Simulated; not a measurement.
# One crystal, many levels of theory: SbAs (honeycomb monolayer)

Which level of theory is worth its cost for the gap of SbAs (honeycomb monolayer)?

Main program and level: unnamed code; density functionals, hybrids and G0W0, plane waves, PAW.

**1. Starting point**

The cell holds 2 atoms: 1 As and 1 Sb. Cell: a = 3.831 Å, b = 3.831 Å, c = 26.200 Å, α = 90.0°, β = 90.0°, γ = 120.0°. Vacuum lies along c.

Coordinates:

```cif
data_structure
_symmetry_space_group_name_H-M 'P 1'
_symmetry_Int_Tables_number 1
_cell_length_a 3.8314
_cell_length_b 3.8314
_cell_length_c 26.2000
_cell_angle_alpha 90.000
_cell_angle_beta 90.000
_cell_angle_gamma 120.000
_cell_volume 333.07
loop_
_atom_site_label
_atom_site_type_symbol
_atom_site_fract_x
_atom_site_fract_y
_atom_site_fract_z
_atom_site_occupancy
As1 As 0.33333 0.66667 0.52891 1
Sb2 Sb 0.66667 0.33333 0.47109 1
```

The structure was relaxed with PBE-D3(BJ). The runs that relaxed it are not among those shown. Spin-orbit coupling is left out unless a step names it. The Coulomb interaction is cut off across the vacuum.

**2. PBE on the 6×6×1 mesh**

The cheap functional maps the bands first; the places of the edges decide which points the dearer methods must see.

This step: DFT, PBE, plane waves, PAW; PAW set soft_1.

The input, input.yaml:

```yaml
crystal:
  lattice:
    - [3.8313664449, 0.0, 0.0]
    - [-1.9156832225, 3.3180606725, 0.0]
    - [0.0, 0.0, 26.2]
  atoms:
    - { symbol: As, position: [0.3333333333, 0.6666666667, 0.5289092242] }
    - { symbol: Sb, position: [0.6666666667, 0.3333333333, 0.4710907758] }
  periodic: [true, true, false]
kpoints:
  mp_grid: { grid: [6, 6, 1] }
  band_path:
    path:
      - [0, 0, 0]
      - [0.5, 0, 0]
      - [0.3333333333333, 0.3333333333333, 0]
      - [0, 0, 0]
    npoints: 10
hamiltonian:
  xc: pbe
  pseudopotentials: { kind: paw, paw: { folder: soft_1 } }
scf:
  occupations: { method: fermi_dirac, width: 0.02 }
  n_extra_bands: 4
output:
  eigenvalues: true
  forces: true
  stress: true
  write_density: true
  write_potential: true
  elf: true
  volumetric_format: npy
```

The run is started by

```bash
$ dft run input.yaml --threads 4 --pin off --max-ram 17510MiB --backend cpu --events-out ev --progress --plain --runs-dir out
```

Numbers of over 12 decimals in the logs are rounded to 6 here.

What it wrote:

```text
scf.n_extra_bands = 4 over 15 filled bands (N_el = 30.0): the run solves 19 bands
Engine: dft, aarch64-unknown-linux-gnu
Pseudopotentials: kind: paw
Pseudopotential: As, paw, valence charge 15, recommended cutoff 420 eV (normal), soft_1/As.paw
Pseudopotential: Sb, paw, valence charge 15, recommended cutoff 420 eV (normal), soft_1/Sb.paw
Functional definition: PBE
  parameter kappa = 0.804
  parameter beta = 0.066725
  exchange = pbe_x(kappa = kappa, mu = beta*pi^2/3)
  correlation = pbe_c(beta = beta)
Crystal: 2 atoms, lattice volume = 333.073 Å³
Basis set: ecut = 420 eV, 6519 PW (Γ), exchange–correlation on 54×54×360 points (8 copies of the dense FFT grid, shifted against one another)
Bands: 19, of which v1, the nominal top of the filled ones, is band 15 counted from 1 (14 counted from 0)
Symmetry: 6 space group operations
Space group: P3m1 (ITA 156), of the structure as read, at distance tolerance 6.9e-5 Å
k-points: 7 of 36 (time reversal used)
Non-local potential: As, projectors of the file, l = 0: 2, l = 1: 2, l = 2: 3, l = 3: 1
Non-local potential: Sb, projectors of the file, l = 0: 2, l = 1: 2, l = 2: 2, l = 3: 1
PAW form: soft (Blöchl's): semilocal exchange-correlation on the pseudo side does not see the compensation charge
PAW one-centre angular grid: As, 590 points (default); XC on 64 Gauss nodes
PAW one-centre angular grid: Sb, 590 points (default); XC on 64 Gauss nodes
Initial density: superposition of atomic densities (neutral atoms: chi_scale 0, normalization atom)
Initial wavefunctions: pseudopotential atomic-orbital guess
Functional: x = pbe(κ = 0.804, μ = 0.219515), c = pbe(β = 0.066725)
iter 1 solved again at ethr=2.52e-3 eV; its pass at ethr=3.10e-3 eV (dr2=7.57e-1 eV) is discarded
SCF iter   1: F=—  HF=-11340.716586 eV  |F-HF|=—  |Δ(HF+E_count)|=         —  Δρ=1.05e-2  dr2=7.76e-1  ethr=2.52e-3  ⟨swp⟩=1.0  Hψ=1195  notcnv=0
preconditioner: auto → none  [insulator: Δε(μ)=1.636 eV  Ē_g=8.835 eV  σ=0.020 eV  W_gap=1.00  n_scr=14 (ndim 8)  ℏωp=6.4 eV  f_vac=0.772  D(μ)=0.00/eV (n_scr^D=0)  ε∞_Penn≈1.5]
SCF iter   2: F=—  HF=-11341.150627 eV  |F-HF|=—  |Δ(HF+E_count)|=   4.34e-1  Δρ=1.16e-2  dr2=4.99e0  ethr=2.52e-3  ⟨swp⟩=5.3  Hψ=442  notcnv=0  recentre
SCF iter   3: F=—  HF=-11340.651866 eV  |F-HF|=—  |Δ(HF+E_count)|=   4.99e-1  Δρ=7.25e-3  dr2=3.73e-1  ethr=2.52e-3  ⟨swp⟩=5.3  Hψ=359  notcnv=0
SCF iter   4: F=—  HF=-11340.610945 eV  |F-HF|=—  |Δ(HF+E_count)|=   4.09e-2  Δρ=4.20e-3  dr2=4.82e-2  ethr=1.24e-3  ⟨swp⟩=2.9  Hψ=244  notcnv=0
SCF iter   5: F=—  HF=-11340.607091 eV  |F-HF|=—  |Δ(HF+E_count)|=   3.85e-3  Δρ=5.99e-4  dr2=3.79e-3  ethr=1.61e-4  ⟨swp⟩=3.7  Hψ=244  notcnv=0
SCF iter   6: F=—  HF=-11340.606505 eV  |F-HF|=—  |Δ(HF+E_count)|=   5.86e-4  Δρ=2.78e-4  dr2=9.37e-5  ethr=1.26e-5  ⟨swp⟩=2.7  Hψ=211  notcnv=0
SCF iter   7: F=—  HF=-11340.606533 eV  |F-HF|=—  |Δ(HF+E_count)|=   2.79e-5  Δρ=1.00e-4  dr2=1.92e-5  ethr=3.12e-7  ⟨swp⟩=3.4  Hψ=260  notcnv=0
SCF iter   8: F=—  HF=-11340.606534 eV  |F-HF|=—  |Δ(HF+E_count)|=   1.43e-6  Δρ=1.03e-5  dr2=5.40e-7  ethr=6.40e-8  ⟨swp⟩=2.9  Hψ=186  notcnv=0
SCF iter   9: F=-11340.606534 eV  HF=-11340.606534 eV  |F-HF|=2.40e-8  |Δ(HF+E_count)|=   5.29e-8  Δρ=3.50e-6  dr2=5.02e-8  ethr=3.33e-10  ⟨swp⟩=17.1  Hψ=1294  notcnv=0
SCF 1 converged in 9 iterations: F = -11340.606534 eV  dr2 = 5.02e-8
[...]
NSCF: frozen V_eff on 31 k-points
SCF converged after 9 iterations
Free energy (F): -11340.606534 eV
Harris-Foulkes:  -11340.606534 eV  (|F-HF|=2.40e-8)
Internal energy: -11340.606534 eV  (E = F + TS)
E sigma→0 (E₀):  -11340.606534 eV
Fermi energy:    -4.354173 eV
--- Per-component energies (eV) ---
  E_band       = -835.018935
  E_kinetic    = 258.526680
  E_local      = -39003.316998  (includes V_loc(G=0)·N_el)
  E_nonlocal   = -3.343640
  E_hartree    = 19272.566270
  E_xc         = -168.159683
  E_vxc        = -162.888649  (∫ρ·V_xc dr)
  E_paw        = -6556.931815  (= ΣΔE_a)
  E_vpaw       = -469.143387  (= ΣTr[D̂ρ^β])
  E_aug_tail   = 0.000133  (compensation charges beyond the density's cutoff)
  E_ewald      = 14860.052518
  E_smearing   = -0.000000  (= −TS)
  E_closure    = -0.000000  (closes the sum)
  Σ components = -11340.606534   (vs F -11340.606534, Δ=0.00e0)
--- Forces (eV/Å), atoms counted from 1 ---
  atom   1  As     0.00000000     0.00000000     0.03147386
  atom   2  Sb    -0.00000000    -0.00000000    -0.03147387
  max |Σ_I F_I| component: 1.52e-8 eV/Å
--- 2D stress c σ (N/m, compression-positive) ---
        0.595072      -0.000000       0.000000
       -0.000000       0.595072       0.000000
        0.000000       0.000000       0.000000
  P = ½ c Tr σ = 0.5951 N/m
--- Band table (eV; the first three rows and the last of 7) ---
  k-point 0: bands = [... 11 lower, -11.8506, -5.7223, -5.0577, -5.0577, -3.2517, -1.7283, -1.7283, -0.6171]
  k-point 1: bands = [... 11 lower, -11.8319, -7.0310, -5.6433, -5.5937, -2.9603, -1.4016 (-1.4016°), -1.2284, -0.1803]
  k-point 2: bands = [... 11 lower, -12.3680, -8.4074, -6.4390, -5.8850, -3.6287, -1.5959, -0.9471, 0.6588]
  k-point 6: bands = [... 11 lower, -13.5407, -9.0103, -7.1589, -6.7950, -3.4074, -1.3627, -0.6555, 2.2658]
  ° read free of the cell's end (the report's vacuum.weakly_bound_levels)
```

It took 6.1 s on 4 threads of Arm Neoverse N1, shared host; peak memory 0.55 GiB; 23 s of CPU time.

This step gave:

| Property | Result |
| --- | --- |
| filled bands | 15 |
| gap | 1.429 eV |
| valence top at | Γ |
| conduction bottom at | k = (0.000, 0.333, 0.000) |
| least direct gap | 1.806 eV |
| cell height | 26.20 Å |
| thickness between outer atoms | 1.515 Å |
| ionisation potential (top face) | 5.230 eV |
| electron affinity (top face) | 3.801 eV |

The gap is indirect, with the least direct gap 0.38 eV higher.

**3. PBE+SOC on the 6×6×1 mesh**

Spin-orbit coupling can split or shift the edges; a non-collinear run measures by how much.

This step: DFT, PBE with spin-orbit coupling, plane waves, PAW; PAW set soft_1.

input.yaml, the sections that differ from step 2:

```yaml
kpoints:
  mp_grid: { grid: [6, 6, 1] }
  band_path:
    path:
      - [0.0, 0.0, 0.0]
      - [0.5, 0.0, 0.0]
      - [0.3333333333, 0.3333333333, 0.0]
      - [0.0, 0.3333333333, 0.0]
    npoints: 1
hamiltonian:
  xc: pbe
  pseudopotentials: { kind: paw_fr, paw: { folder: soft_1 } }
scf:
  occupations: { method: fixed }
  n_extra_bands: 8
magnetization:
  noncollinear: true
  spin_orbit: true
# crystal, output: as in step 2
```

What it wrote:

```text
[...]
non-collinear run that drives no moment, with spin-orbit: no starting moment large enough to seed its density (crystal.atoms[].spin), no starting occupations that ask for one, no magnetisation constraint and no magnetic field, so the semilocal B_xc is pinned to zero
Crystal: 2 atoms, lattice volume = 333.073 Å³
Basis set: ecut = 420 eV, 6519 PW (Γ), exchange–correlation on 54×54×360 points (8 copies of the dense FFT grid, shifted against one another)
Bands: 38, of which v1, the nominal top of the filled ones, is band 30 counted from 1 (29 counted from 0)
Symmetry: 6 space group operations + 6 with time reversal
[...]
k-points: 7 of 36 (time reversal used)
Projection manifold: j_resolved (fully-relativistic pseudo-atomic orbitals)
[...]
--- Forces (eV/Å), atoms counted from 1 ---
  atom   1  As     0.00000000     0.00000000     0.03471104
  atom   2  Sb     0.00000000    -0.00000000    -0.03471277
  max |Σ_I F_I| component: 1.73e-6 eV/Å
--- 2D stress c σ (N/m, compression-positive) ---
        0.614796      -0.000000       0.000000
       -0.000000       0.614796       0.000000
        0.000000       0.000000       0.000000
  P = ½ c Tr σ = 0.6148 N/m
--- Band table (eV; the first three rows and the last of 7) ---
  k-point 0: bands = [... 26 lower, -5.1593, -5.1593, -4.8854, -4.8854, -3.2773, -3.2773, -1.9394 (-1.9394°), -1.9394 (-1.9394°), ... 4 higher]
  k-point 1: bands = [... 26 lower, -5.7923, -5.7326, -5.4755, -5.4702, -2.9939, -2.9644, -1.5132 (-1.5132°), -1.3630 (-1.3630°), ... 4 higher]
  k-point 2: bands = [... 26 lower, -6.4992, -6.4649, -5.8837, -5.8203, -3.6601, -3.5964, -1.6446, -1.5650, ... 4 higher]
  k-point 6: bands = [... 26 lower, -7.2653, -7.0794, -6.8193, -6.7553, -3.4448, -3.3676, -1.4467, -1.2788, ... 4 higher]
  ° read free of the cell's end (the report's vacuum.weakly_bound_levels)
[key lines of the parts left out:]
SCF converged after 9 iterations
Magnetization: |M| = 0.0000 μB,  M = (+0.0000, +0.0000, +0.0000) μB
Free energy (F): -11343.141381 eV
Fermi energy:    -4.885399 eV
```

Run time: 20 s. Hardware: 4 threads; peak memory 1.3 GiB.

Numbers from this step:

- gap: 1.225 eV
- valence top at: Γ
- conduction bottom at: k = (0.000, 0.333, 0.000)
- least direct gap: 1.608 eV
- cell height: 26.20 Å
- thickness between outer atoms: 1.515 Å
- ionisation potential (top face): 5.055 eV
- electron affinity (top face): 3.830 eV

The gap stands −0.20 eV against PBE.

**4. HSE06 on the 6×6×1 mesh**

HSE06 mixes in a quarter of exact exchange at short range. Exchange couples all pairs of k points, which makes a full band path dear, so levels are read on the mesh and at chosen points.

This step: DFT, HSE06, plane waves, PAW; PAW set soft_1.

input.yaml, the sections that differ from step 3:

```yaml
hamiltonian:
  xc: hse06
  pseudopotentials: { kind: paw, paw: { folder: soft_1 } }
scf:
  occupations: { method: fixed }
  n_extra_bands: 4
output:
  eigenvalues: true
  write_density: true
  write_potential: true
  elf: true
  volumetric_format: npy
# crystal, kpoints: as in step 3
# magnetization: removed
```

What it wrote:

```text
[...]
davidson cushion auto → on  (no smearing: the cushion is to keep the highest requested band from converging to the state above it; pin scf.eigensolver.cushion to override)
Crystal: 2 atoms, lattice volume = 333.073 Å³
Basis set: ecut = 420 eV, 6519 PW (Γ)
Bands: 19, of which v1, the nominal top of the filled ones, is band 15 counted from 1 (14 counted from 0)
[... 1 set-up line as in the run before ...]
[...]
k-points: 7 of 36 (time reversal used)
[...]
--- Band table (eV; the first three rows and the last of 7) ---
  k-point 0: bands = [... 11 lower, -12.8818, -6.1837, -5.4698, -5.4698, -2.9567, -1.4228, -1.4228, -0.5245]
  k-point 1: bands = [... 11 lower, -12.8413, -7.5971, -6.1077, -6.0498, -2.7400, -1.0684, -0.8658, -0.0474]
  k-point 2: bands = [... 11 lower, -13.4191, -9.1580, -6.9908, -6.3621, -3.4879, -1.3099, -0.5553, 0.8038]
  k-point 6: bands = [... 11 lower, -14.7369, -9.8107, -7.7815, -7.3762, -3.2657, -1.0278, -0.2667, 2.5131]
  the weakly bound empty levels are not read free of the cell's end (exact_exchange)
[key lines of the parts left out:]
Free energy (F): -11345.976263 eV
Fermi energy:    -5.469767 eV
```

Elapsed: 2.1 min, on 4 threads; peak memory 4.2 GiB; 7.8 min of CPU time.

Numbers from this step:

- gap: 1.982 eV
- valence top at: Γ
- conduction bottom at: k = (0.000, 0.333, 0.000)
- least direct gap: 2.513 eV
- ionisation potential (top face): 5.649 eV
- electron affinity (top face): 3.667 eV

The gap stands +0.55 eV against PBE.

**5. G0W0@PBE, 6×6×1 mesh, 396 empty bands, screening to 65 eV, PAW set soft_1 files**

Now the one-shot GW correction: screening in the RPA, then the self-energy of the levels asked for. This step takes PAW set soft_1 files.

This step: G0W0 on PBE, plane waves, PAW; PAW set soft_1.

The input, input.yaml:

```yaml
crystal:
  lattice:
    - [3.8313664449, 0.0, 0.0]
    - [-1.9156832225, 3.3180606725, 0.0]
    - [0.0, 0.0, 26.2]
  atoms:
    - { symbol: As, position: [0.3333333333, 0.6666666667, 0.5289092242] }
    - { symbol: Sb, position: [0.6666666667, 0.3333333333, 0.4710907758] }
  periodic: [true, true, false]
kpoints:
  mp_grid: { grid: [6, 6, 1] }
hamiltonian:
  xc: pbe
  pseudopotentials: { kind: paw, paw: { folder: soft_1 } }
scf:
  occupations: { method: fixed }
  convergence: { dr2_threshold: 1.0e-10 }
gw:
  n_empty_bands: 396
  ecut_chi: 65.0
  qp_bands: [v2, c2]
  qp_kpoints: band_edges
  screening: { model: contour_deformation }
```

What it wrote:

```text
[...]
Crystal: 2 atoms, lattice volume = 333.073 Å³
Basis set: ecut = 420 eV, 6519 PW (Γ)
Bands: 19, of which v1, the nominal top of the filled ones, is band 15 counted from 1 (14 counted from 0)
[... 1 set-up line as in the run before ...]
[...]
k-points: 7 of 36 (time reversal used)
[...]
1    17     -1.4016    -8.0124    -3.5364   -12.0351  0.7189    -0.9079    -0.9153  root
[...]
6    14     -7.1591   -15.0947     1.8967   -12.7071  0.6709    -7.6691    -7.6500  root
     6    15     -6.7952   -14.8755     1.6503   -12.6624  0.6923    -7.3727    -7.3580  root
     6    16     -3.4075    -7.3283    -3.0273   -10.7092  0.7309    -3.0497    -3.0539  root
     6    17     -1.3629    -7.3279    -3.7661   -11.5041  0.6899    -0.9481    -0.9528  root
[key lines of the parts left out:]
SCF converged after 12 iterations
Free energy (F): -11340.606527 eV
Fermi energy:    -5.057924 eV
```

It took 4.9 min on 4 threads; peak memory 3.8 GiB.

This step gave:

```
bands summed                                 : 411
plane waves in the screening matrix          : 425
G0W0 gap on the mesh                         : 2.192 eV
k of the valence top                         : 0, 0, 0
k of the conduction bottom                   : 0, 0.3333, 0
starting gap on the mesh                     : 1.429 eV
least direct G0W0 gap on the computed points : 2.756 eV
```

The gap on the mesh goes from 1.43 eV to 2.19 eV, a correction of +0.76 eV. Between the two edge states, bare exchange in place of the xc potential would open the gap by 4.53 eV, and correlation takes back 3.77 eV.

**6. Gap and cost by level**

Times are wall times on 4 threads of Arm Neoverse N1, shared host, good to a factor of about two. G0W0 rows are gaps on the mesh, lowered by the amount that the mesh misses the start's edges, a rough step that assumes the same correction there, and left as they are where G0W0 moved an edge. Each GW time includes its own self-consistent start, and the row with a band path holds that path's cost.

```tsv
level	mesh	empty bands, cutoff	gap (eV)	least direct gap (eV)	time
PBE	6×6×1	-	1.43	1.81	6.1 s
PBE+SOC	6×6×1	-	1.23	1.61	20 s
HSE06	6×6×1	-	1.98	2.51	2.1 min
G0W0@PBE	6×6×1	396, 65 eV	2.19	-	4.9 min
```

**7. What came out**

```json
{"PBE": "1.43 eV", "PBE+SOC": "1.23 eV", "HSE06": "1.98 eV", "G0W0@PBE": "2.19 eV (411 bands)", "how G0W0 is read": "gap on the mesh, lowered by the amount that the mesh misses the start's edges, a rough step that assumes the same correction there", "known limits": "not at the basis limit; coarse mesh for a sheet; no spin-orbit coupling"}
```

What this shows: The lowest rung within 0.25 eV of G0W0@PBE is HSE06 (1.98 eV). Of the functionals, HSE06 lies nearest G0W0@PBE (−0.21 eV), at 0.42 times its time. Spin-orbit coupling changes the PBE gap by −0.20 eV; only rows marked SOC hold it. Bands and cutoff are finite, so the gap is not at the basis limit. The miss can reach some tenths of an eV and take either sign; the mesh is an error of its own. The mesh in the plane is coarse for a sheet; gap and any exciton binding can still move on denser ones.

[Paths, hosts, dates, memory and timing lines, banners, echoed tables and standing remarks are left out of the program output.]

[Logs are printed without paths, hosts, clocks, repeated set-up lines and the standing remarks that a program may print on its own settings, such as how far it seeks lower states.]

[Runs of the session that timed out or met a known fault of the program may be left out.]

[Cells called generated may have been cut or substituted from an entry of the Crystallography Open Database or the Materials Project.]

[Hosts, paths, dates, database ids (printed as entryN), source tags and the programs' standing remarks are cut or masked in the printed files.]
